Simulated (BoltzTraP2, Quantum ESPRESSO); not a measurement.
# Band extrema and thermoelectric coefficients of SnO2 (invented, CdI2 type), part 4 of 7

How do electrons and holes move in SnO2 (invented, CdI2 type)? Find the band edges, their curvature and the transport coefficients against doping.

Quantum ESPRESSO 7.5; DFT LDA, scalar-relativistic, plane waves, PseudoDojo norm-conserving pseudopotentials.

So far, gap on the ground-state mesh (eV): step 2 (a first look on a coarse mesh) 1.29; step 3 (relaxing the structure) 1.87. The relaxed cell has a = 3.181, c = 4.452 Å (conventional setting).

## 5. Band mesh and path

Transport needs the bands over the whole zone. They are solved at fixed density on 18×18×10 points, with empty bands.

nscf.in

```
 &control
  verbosity = 'high'
    calculation='nscf',
    prefix='x',
    outdir='./tmp',
    pseudo_dir='./pseudo',
 /
 &system
  nbnd = 22
    ibrav=0,
    nat=3,
    ntyp=2,
    ecutwfc=84.0,
    occupations='fixed',
 /
 &electrons
  diago_full_acc = .true.
  diago_thr_init = 1.0d-9
    conv_thr=1.0d-12,
    mixing_beta=0.7,
    electron_maxstep=100,
 /
ATOMIC_SPECIES
 Sn    118.7100  Sn.upf
 O      15.9990  O.upf
CELL_PARAMETERS angstrom
     3.180976708    0.000000000    0.000000000
    -1.590488354    2.754806638    0.000000000
     0.000000000    0.000000000    4.451571039
ATOMIC_POSITIONS crystal
 Sn     0.000000000   0.000000000   0.000000000
 O      0.333333333   0.666666667   0.221832380
 O      0.666666667   0.333333333   0.778167620
K_POINTS automatic
 18 18 10 0 0 0
```

Command:

```bash
OMP_NUM_THREADS=1 mpirun -n 4 pw.x -nk 4 -in nscf.in > nscf.out
```

The program printed:

```text
[banner, memory and clock lines left out]
Program PWSCF v.7.5

     Atomic positions and unit cell read from directory:
     ./tmp/x.save/

     Message from routine setup:
     using ibrav=0 with symmetry is DISCOURAGED, use correct ibrav instead

     G-vector sticks info

     bravais-lattice index     =            0
     lattice parameter (alat)  =       6.0112  a.u.
     unit-cell volume          =     263.2458 (a.u.)^3
     number of atoms/cell      =            3
     number of atomic types    =            2
     number of electrons       =        26.00
     number of Kohn-Sham states=           22
     kinetic-energy cutoff     =      84.0000  Ry
     charge density cutoff     =     336.0000  Ry
     Exchange-correlation= SLA  PW   NOGX NOGC
                           (   1   4   0   0   0   0   0)

     celldm(1)=   6.011175  celldm(2)=   0.000000  celldm(3)=   0.000000
     celldm(4)=   0.000000  celldm(5)=   0.000000  celldm(6)=   0.000000

     crystal axes: (cart. coord. in units of alat)
               a(1) = (   1.000000   0.000000   0.000000 )
               a(2) = (  -0.500000   0.866025   0.000000 )
               a(3) = (   0.000000   0.000000   1.399435 )

     reciprocal axes: (cart. coord. in units 2 pi/alat)
               b(1) = (  1.000000  0.577350 -0.000000 )
               b(2) = (  0.000000  1.154701  0.000000 )
               b(3) = (  0.000000 -0.000000  0.714574 )

     PseudoPot. # 1 for Sn read from file:
     ./pseudo/Sn.upf
     Pseudo is Norm-conserving + core correction, Zval = 14.0
     Using radial grid of 1608 points,  6 beta functions with:
                l(1) =   0
                l(2) =   0
                l(3) =   1
                l(4) =   1
                l(5) =   2
                l(6) =   2

     PseudoPot. # 2 for O  read from file:
     ./pseudo/O.upf
     Pseudo is Norm-conserving + core correction, Zval =  6.0
     Using radial grid of  926 points,  5 beta functions with:
                l(1) =   0
                l(2) =   0
                l(3) =   1
                l(4) =   1
                l(5) =   2

     atomic species   valence    mass     pseudopotential
     Sn               14.00   118.71000     Sn( 1.00)
     O                 6.00    15.99900     O ( 1.00)

     12 Sym. Ops., with inversion, found

   Cartesian axes

     site n.     atom                  positions (alat units)
         1        Sn     tau(   1) = (   0.0000000   0.0000000   0.0000000  )
         2        O      tau(   2) = (  -0.0000000   0.5773503   0.3104401  )
         3        O      tau(   3) = (   0.5000000   0.2886751   1.0889952  )

   Crystallographic axes

     site n.     atom                  positions (cryst. coord.)
         1        Sn     tau(   1) = (  0.0000000  0.0000000  0.0000000  )
         2        O      tau(   2) = (  0.3333333  0.6666667  0.2218324  )
         3        O      tau(   3) = (  0.6666667  0.3333333  0.7781676  )

     number of k points=   330
                       cart. coord. in units 2pi/alat
        k(    1) = (   0.0000000   0.0000000   0.0000000), wk =   0.0006173
        k(    2) = (   0.0000000   0.0000000   0.0714574), wk =   0.0012346
        k(    3) = (   0.0000000   0.0000000   0.1429148), wk =   0.0012346
        k(    4) = (   0.0000000   0.0000000   0.2143722), wk =   0.0012346
        k(    5) = (   0.0000000   0.0000000   0.2858296), wk =   0.0012346
        k(    6) = (   0.0000000   0.0000000  -0.3572870), wk =   0.0006173
        [...]

                       cryst. coord.
        k(    1) = (   0.0000000   0.0000000   0.0000000), wk =   0.0006173
        k(    2) = (   0.0000000   0.0000000   0.1000000), wk =   0.0012346
        k(    3) = (   0.0000000   0.0000000   0.2000000), wk =   0.0012346
        k(    4) = (   0.0000000   0.0000000   0.3000000), wk =   0.0012346
        k(    5) = (   0.0000000   0.0000000   0.4000000), wk =   0.0012346
        k(    6) = (   0.0000000   0.0000000  -0.5000000), wk =   0.0006173
        [...]

     Dense  grid:    27403 G-vectors     FFT dimensions: (  36,  36,  50)

     Dynamical RAM for                 wfc:       1.15 MB

     Dynamical RAM for     wfc (w. buffer):       1.15 MB

     Dynamical RAM for           str. fact:       0.84 MB

     Dynamical RAM for           local pot:       0.00 MB

     Dynamical RAM for          nlocal pot:       2.30 MB

     Dynamical RAM for                qrad:       2.94 MB

     Dynamical RAM for          rho,v,vnew:       2.74 MB

     Dynamical RAM for           G-vectors:       1.78 MB

     Dynamical RAM for          h,s,v(r/c):       0.09 MB

     Dynamical RAM for          <psi|beta>:       0.01 MB

     Dynamical RAM for                 psi:       2.30 MB

     Dynamical RAM for                hpsi:       2.30 MB

     Dynamical RAM for      wfcinit/wfcrot:       2.31 MB

     The potential is recalculated from file :
     ./tmp/x.save/charge-density

     Starting wfcs are   17 randomized atomic wfcs +    5 random wfcs

     Band Structure Calculation
     Davidson diagonalization with overlap

     Computing kpt #:     1  of    83 on this pool

     Computing kpt #:     2  of    83 on this pool

     Computing kpt #:     3  of    83 on this pool

     Computing kpt #:     4  of    83 on this pool

     Computing kpt #:     5  of    83 on this pool

     Computing kpt #:     6  of    83 on this pool

     Computing kpt #:     7  of    83 on this pool

     Computing kpt #:     8  of    83 on this pool

     Computing kpt #:     9  of    83 on this pool

     Computing kpt #:    10  of    83 on this pool

     Computing kpt #:    11  of    83 on this pool

     Computing kpt #:    12  of    83 on this pool

     Computing kpt #:    13  of    83 on this pool

     Computing kpt #:    14  of    83 on this pool

     Computing kpt #:    15  of    83 on this pool

     Computing kpt #:    16  of    83 on this pool

[...]
Computing kpt #:    76  of    83 on this pool

     Computing kpt #:    77  of    83 on this pool

     Computing kpt #:    78  of    83 on this pool

     Computing kpt #:    79  of    83 on this pool

     Computing kpt #:    80  of    83 on this pool

     Computing kpt #:    81  of    83 on this pool

     Computing kpt #:    82  of    83 on this pool

     Computing kpt #:    83  of    83 on this pool

     ethr =  1.00E-09,  avg # of iterations = 26.1

     End of band structure calculation

          k = 0.0000 0.0000 0.0000 (  3403 PWs)   bands (ev):

   -12.4662 -12.2310 -12.2310 -11.9440 -11.9440 -10.5262  -8.3732   3.5184
     6.1192   6.1192   6.5284   6.5284   7.5510   9.4733  13.4050  18.8531
    18.8531  20.0888  25.1287  25.4426  25.5455  25.5455

          k = 0.0000 0.0000 0.0715 (  3415 PWs)   bands (ev):

   -12.4654 -12.2310 -12.2310 -11.9441 -11.9441 -10.5100  -8.3984   3.5679
     6.1106   6.1106   6.5402   6.5402   7.3441   9.6846  13.3968  18.8439
    18.8439  20.0927  25.1357  25.4018  25.4018  25.5691

          k = 0.0000 0.0000 0.1429 (  3427 PWs)   bands (ev):

   -12.4631 -12.2309 -12.2309 -11.9443 -11.9443 -10.4658  -8.4662   3.7089
     6.0901   6.0901   6.5690   6.5690   6.8997  10.1381  13.3628  18.8203
    18.8203  20.1362  25.0719  25.0719  25.2301  25.7912

          k = 0.0000 0.0000 0.2144 (  3456 PWs)   bands (ev):

   -12.4604 -12.2308 -12.2308 -11.9447 -11.9447 -10.4069  -8.5540   3.9155
     6.0678   6.0678   6.4224   6.6017   6.6017  10.6185  13.2887  18.7923
    18.7923  20.2707  24.7270  24.7270  25.4239  25.8315

     [... levels at further points cut ...]
          k =-0.2778 0.5453-0.2858 (  3410 PWs)   bands (ev):

   -12.8079 -12.5688 -12.0313 -11.9748 -11.9061  -8.1863  -7.6026   0.7890
     3.2830   3.5221   4.5776   7.3760   7.5102  13.8638  16.2927  17.7619
    18.4814  20.5297  21.4535  23.5692  26.4380  26.6416

     highest occupied, lowest unoccupied level (ev):     7.6147    9.4733

     XML data file, pseudopotentials, collected wavefunctions
```

It took 49 s on 4 MPI ranks of Arm Neoverse V1, shared host; peak memory 0.08 GiB.

Numbers from this step:

```yaml
gap_on_the_band_mesh: 1.859 eV
```

## 6. Bands along a path

Eigenvalues along a path through the zone show the dispersion between the points of the mesh.

A path through the symmetry points, for the eye.

bands.in, as its differences from nscf.in of step 5:

```diff
@@ -2,3 +2,3 @@
   verbosity = 'high'
-    calculation='nscf',
+    calculation='bands',
     prefix='x',
@@ -33,3 +33,12 @@
  O      0.666666667   0.333333333   0.778167620
-K_POINTS automatic
- 18 18 10 0 0 0
+K_POINTS crystal
+ 75
+   0.000000000  0.000000000  0.000000000 1
+   0.062500000  0.000000000  0.000000000 1
+   0.125000000  0.000000000  0.000000000 1
+   0.187500000  0.000000000  0.000000000 1
+   0.250000000  0.000000000  0.000000000 1
+   0.312500000  0.000000000  0.000000000 1
+   0.375000000  0.000000000  0.000000000 1
+   0.437500000  0.000000000  0.000000000 1
+      [... 67 more points cut here ...]
```

Command:

```bash
OMP_NUM_THREADS=1 mpirun -n 4 pw.x -nk 4 -in bands.in > bands.out
```

The program printed:

```text
[banner, memory and clock lines left out]
Program PWSCF v.7.5

     Atomic positions and unit cell read from directory:
     ./tmp/x.save/

     Message from routine setup:
     using ibrav=0 with symmetry is DISCOURAGED, use correct ibrav instead

     G-vector sticks info

     bravais-lattice index     =            0
     lattice parameter (alat)  =       6.0112  a.u.
     unit-cell volume          =     263.2458 (a.u.)^3
     number of atoms/cell      =            3
     number of atomic types    =            2
     number of electrons       =        26.00
     number of Kohn-Sham states=           22
     kinetic-energy cutoff     =      84.0000  Ry
     charge density cutoff     =     336.0000  Ry
     Exchange-correlation= SLA  PW   NOGX NOGC
                           (   1   4   0   0   0   0   0)

     celldm(1)=   6.011175  celldm(2)=   0.000000  celldm(3)=   0.000000
     celldm(4)=   0.000000  celldm(5)=   0.000000  celldm(6)=   0.000000

     crystal axes: (cart. coord. in units of alat)
               a(1) = (   1.000000   0.000000   0.000000 )
               a(2) = (  -0.500000   0.866025   0.000000 )
               a(3) = (   0.000000   0.000000   1.399435 )

     reciprocal axes: (cart. coord. in units 2 pi/alat)
               b(1) = (  1.000000  0.577350 -0.000000 )
               b(2) = (  0.000000  1.154701  0.000000 )
               b(3) = (  0.000000 -0.000000  0.714574 )

     PseudoPot. # 1 for Sn read from file:
     ./pseudo/Sn.upf
     Pseudo is Norm-conserving + core correction, Zval = 14.0
     Using radial grid of 1608 points,  6 beta functions with:
                l(1) =   0
                l(2) =   0
                l(3) =   1
                l(4) =   1
                l(5) =   2
                l(6) =   2

     PseudoPot. # 2 for O  read from file:
     ./pseudo/O.upf
     Pseudo is Norm-conserving + core correction, Zval =  6.0
     Using radial grid of  926 points,  5 beta functions with:
                l(1) =   0
                l(2) =   0
                l(3) =   1
                l(4) =   1
                l(5) =   2

     atomic species   valence    mass     pseudopotential
     Sn               14.00   118.71000     Sn( 1.00)
     O                 6.00    15.99900     O ( 1.00)

     12 Sym. Ops., with inversion, found

   Cartesian axes

     site n.     atom                  positions (alat units)
         1        Sn     tau(   1) = (   0.0000000   0.0000000   0.0000000  )
         2        O      tau(   2) = (  -0.0000000   0.5773503   0.3104401  )
         3        O      tau(   3) = (   0.5000000   0.2886751   1.0889952  )

   Crystallographic axes

     site n.     atom                  positions (cryst. coord.)
         1        Sn     tau(   1) = (  0.0000000  0.0000000  0.0000000  )
         2        O      tau(   2) = (  0.3333333  0.6666667  0.2218324  )
         3        O      tau(   3) = (  0.6666667  0.3333333  0.7781676  )

     number of k points=    75
                       cart. coord. in units 2pi/alat
        k(    1) = (   0.0000000   0.0000000   0.0000000), wk =   0.0266667
        k(    2) = (   0.0625000   0.0360844   0.0000000), wk =   0.0266667
        k(    3) = (   0.1250000   0.0721688   0.0000000), wk =   0.0266667
        k(    4) = (   0.1875000   0.1082532   0.0000000), wk =   0.0266667
        k(    5) = (   0.2500000   0.1443376   0.0000000), wk =   0.0266667
        k(    6) = (   0.3125000   0.1804220   0.0000000), wk =   0.0266667
        [...]

                       cryst. coord.
        k(    1) = (   0.0000000   0.0000000   0.0000000), wk =   0.0266667
        k(    2) = (   0.0625000  -0.0000000   0.0000000), wk =   0.0266667
        k(    3) = (   0.1250000  -0.0000000   0.0000000), wk =   0.0266667
        k(    4) = (   0.1875000  -0.0000000   0.0000000), wk =   0.0266667
        k(    5) = (   0.2500000  -0.0000000   0.0000000), wk =   0.0266667
        k(    6) = (   0.3125000   0.0000000   0.0000000), wk =   0.0266667
        [...]

     Dense  grid:    27403 G-vectors     FFT dimensions: (  36,  36,  50)

     Dynamical RAM for                 wfc:       1.15 MB

     Dynamical RAM for     wfc (w. buffer):       1.15 MB

     Dynamical RAM for           str. fact:       0.84 MB

     Dynamical RAM for           local pot:       0.00 MB

     Dynamical RAM for          nlocal pot:       2.30 MB

     Dynamical RAM for                qrad:       2.94 MB

     Dynamical RAM for          rho,v,vnew:       2.74 MB

     Dynamical RAM for           G-vectors:       1.78 MB

     Dynamical RAM for          h,s,v(r/c):       0.09 MB

     Dynamical RAM for          <psi|beta>:       0.01 MB

     Dynamical RAM for                 psi:       2.30 MB

     Dynamical RAM for                hpsi:       2.30 MB

     Dynamical RAM for      wfcinit/wfcrot:       2.31 MB

     The potential is recalculated from file :
     ./tmp/x.save/charge-density

     Starting wfcs are   17 randomized atomic wfcs +    5 random wfcs

     Band Structure Calculation
     Davidson diagonalization with overlap

     Computing kpt #:     1  of    19 on this pool

     Computing kpt #:     2  of    19 on this pool

     Computing kpt #:     3  of    19 on this pool

     Computing kpt #:     4  of    19 on this pool

     Computing kpt #:     5  of    19 on this pool

     Computing kpt #:     6  of    19 on this pool

     Computing kpt #:     7  of    19 on this pool

     Computing kpt #:     8  of    19 on this pool

     Computing kpt #:     9  of    19 on this pool

     Computing kpt #:    10  of    19 on this pool

     Computing kpt #:    11  of    19 on this pool

     Computing kpt #:    12  of    19 on this pool

     Computing kpt #:    13  of    19 on this pool

     Computing kpt #:    14  of    19 on this pool

     Computing kpt #:    15  of    19 on this pool

     Computing kpt #:    16  of    19 on this pool

     Computing kpt #:    17  of    19 on this pool

     Computing kpt #:    18  of    19 on this pool

     Computing kpt #:    19  of    19 on this pool

     ethr =  1.00E-09,  avg # of iterations = 25.5

     End of band structure calculation

          k = 0.0000 0.0000 0.0000 (  3403 PWs)   bands (ev):

   -12.4662 -12.2310 -12.2310 -11.9440 -11.9440 -10.5262  -8.3732   3.5184
     6.1192   6.1192   6.5284   6.5284   7.5510   9.4733  13.4050  18.8531
    18.8531  20.0888  25.1287  25.4426  25.5455  25.5455

          k = 0.0625 0.0361 0.0000 (  3405 PWs)   bands (ev):

   -12.4446 -12.2636 -12.2202 -11.9577 -11.9451 -10.4998  -8.3045   3.4877
     5.7808   5.9605   6.4673   6.6279   7.5778   9.7622  13.5783  18.4688
    18.9473  20.1828  24.1027  25.4329  25.5920  26.9247

          k = 0.1250 0.0722 0.0000 (  3415 PWs)   bands (ev):

   -12.4211 -12.3232 -12.1901 -11.9868 -11.9476 -10.4167  -8.1185   3.3551
     5.1621   5.6507   6.2013   6.7721   7.6107  10.4405  14.0383  17.7265
    19.2073  20.2306  22.8367  25.7186  25.8201  27.8138

          k = 0.1875 0.1083 0.0000 (  3419 PWs)   bands (ev):

   -12.5461 -12.2565 -12.1477 -12.0154 -11.9482 -10.2703  -7.8635   3.0139
     4.6242   5.2964   5.8602   6.8861   7.6059  11.2423  14.6202  17.0608
    19.5687  20.1325  21.7356  25.2931  25.8841  28.0201

     [... levels at further points cut ...]
          k = 0.3333 0.5774 0.0000 (  3411 PWs)   bands (ev):

   -12.6921 -12.6921 -11.9984 -11.9984 -11.9192  -7.8949  -7.8949   0.5330
     3.8956   3.8956   4.8709   6.8090   6.8090  13.8326  17.8277  17.8277
    18.2330  18.7886  21.9120  21.9120  25.6797  25.6797

     XML data file, pseudopotentials, collected wavefunctions
```

It took 12 s on 4 MPI ranks; peak memory 0.09 GiB.

The electronic bands at the labelled points (eV, zero at the Fermi or highest occupied level of the dense run; v1 is the highest filled band, c1 the lowest empty one):

| point | v4 | v3 | v2 | v1 | c1 | c2 |
| --- | --- | --- | --- | --- | --- | --- |
| Γ | -1.50 | -1.09 | -1.09 | -0.06 | 1.86 | 5.79 |
| halfway | -2.67 | -2.00 | -0.65 | -0.06 | 4.39 | 7.41 |
| M | -3.46 | -1.88 | -0.53 | -0.44 | 5.43 | 7.52 |
| halfway | -3.67 | -2.06 | -0.95 | -0.50 | 5.86 | 8.52 |
| K | -3.72 | -2.74 | -0.81 | -0.81 | 6.22 | 10.21 |
| halfway | -3.05 | -1.39 | -1.31 | -0.09 | 4.88 | 8.30 |
| Γ | -1.50 | -1.09 | -1.09 | -0.06 | 1.86 | 5.79 |
| halfway | -1.54 | -1.03 | -1.03 | -0.96 | 2.77 | 5.72 |
| A | -1.57 | -1.57 | -0.98 | -0.98 | 3.53 | 5.53 |
| halfway | -2.53 | -1.17 | -0.82 | -0.78 | 4.80 | 6.68 |
| L | -3.28 | -1.10 | -0.80 | -0.50 | 5.34 | 6.89 |
| halfway | -3.87 | -2.25 | -0.30 | -0.22 | 5.84 | 7.75 |
| H | -4.23 | -3.29 | -0.09 | -0.09 | 6.33 | 8.79 |
| halfway | -2.70 | -1.66 | -0.64 | -0.56 | 5.11 | 7.15 |
| A | -1.57 | -1.57 | -0.98 | -0.98 | 3.53 | 5.53 |
| jump to L | -3.28 | -1.10 | -0.80 | -0.50 | 5.34 | 6.89 |
| halfway | -3.37 | -1.57 | -0.66 | -0.35 | 5.37 | 7.15 |
| M | -3.46 | -1.88 | -0.53 | -0.44 | 5.43 | 7.52 |
| jump to H | -4.23 | -3.29 | -0.09 | -0.09 | 6.33 | 8.79 |
| halfway | -4.00 | -3.01 | -0.42 | -0.42 | 6.28 | 9.28 |
| K | -3.72 | -2.74 | -0.81 | -0.81 | 6.22 | 10.21 |

The electronic bands as a text plot (rows in eV, shown from -7.1 to 5.5 only):

```
    5.3 |     +++       +         +    +++++       +   ++++++
    4.7 |    +           +            +             +
    4.2 |   +             +         ++               +
    3.7 |  +                      ++                  ++
    3.2 |                  +     +
    2.6 | +                    ++
    2.1 |+                  +++
    1.6 |
    1.1 |
    0.5 |
    0.0 |*****          *******             *****            *
   -0.5 |  ********** **       *       ******   *****   ***** ***
   -1.0 |**       ******  *****************         *****
   -1.6 |***            **  *********      *       ***** **
   -2.1 |***********   *   **      ***      *    ** ***    **
   -2.6 | * *       ***    *        * **        *  * *          *
   -3.1 |  *****       ****       *  *  ***  *** ** *  ***   ***
   -3.7 |    *  *******  *     *** *  *    **   *     *   ***  **
   -4.2 |**   ******  ***  ****     *  *     *** *** *     ****
   -4.7 |  *              *          *  *****   *   *   ***
   -5.2 |   *            *            *
   -5.8 |    *                         *           *
   -6.3 |     *         *               *       ***
   -6.8 |      *********                 *******        *********
         Γ      M    K       Γ    A       L   H       A|L  M|H  K
```

On this path the gap is indirect, 1.86 eV, with the valence top between K and Γ and the conduction bottom at Γ. The least direct gap is 1.92 eV.

[end of part 4 of 7]

[Launcher and loader lines and one remark on files are left out of these logs.]

[Logs are printed without paths, hosts, clocks, repeated set-up lines and the standing remarks that a program may print on its own settings, such as how far it seeks lower states.]

[Hosts, paths, dates, database ids (printed as entryN), source tags and the programs' standing remarks are cut or masked in the printed files.]
